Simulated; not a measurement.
Records of electronic-structure calculations.

```xyz
8
Lattice="4.047 0.000 0.000 -2.024 3.505 0.000 0.000 0.000 26.744" Properties=species:S:1:pos:R:3 subject="H-GaAs-H chair bilayer (AA) in a perpendicular field" method="plane-wave DFT, PBE-D3(BJ), built-in PAW (and 4 further levels or steps)" program="unnamed code" settings_of_one_run="cutoff 420 eV, 12×12×1 k-mesh, smearing width 0.05 eV, 2 layers, stack H-GaAs-H chair bilayer (AA)" cost="13 runs, 8.6 min in all on 4 threads of Arm Neoverse V2, shared host (the runs of this entry)" notes="The program’s warnings: xc potential rough in thin density. Semilocal functionals give gaps that are too small, and excitons are not included. The field series itself is without spin-orbit coupling." gap_without_field="0.763 eV" ionisation_energy_upper_face="5.93 eV" electron_affinity_upper_face="5.17 eV" step_between_the_vacuum_levels="2.29 eV" equivalent_conductor_thickness_atoms_held="7.46 Å" equivalent_conductor_thickness_atoms_relaxed="7.60 Å" largest_split_over_2k_that_stays_linear_in_k_at_0_v_a="0.154 eV Å" largest_split_over_2k_that_stays_linear_in_k_at_minus_0p2_v_a="0.164 eV Å"
H     2.024    1.168    9.000
As    2.024    1.168   10.519
Ga    0.000    2.337   11.308
H     0.000    2.337   12.865
H     2.024    1.168   13.883
As    2.024    1.168   15.398
Ga    0.000    2.337   16.184
H     0.000    2.337   17.744
```

[Logs are printed without paths, hosts, clocks, repeated set-up lines and the standing remarks that a program may print on its own settings, such as how far it seeks lower states.]

[Hosts, paths, dates, database ids (printed as entryN), source tags and the programs' standing remarks are cut or masked in the printed files.]

[Maps of the electrostatic potential energy from the program leave out the sawtooth potential of an applied field or a dipole correction, so their vacuum need not be flat; planar profiles and work functions include it.]
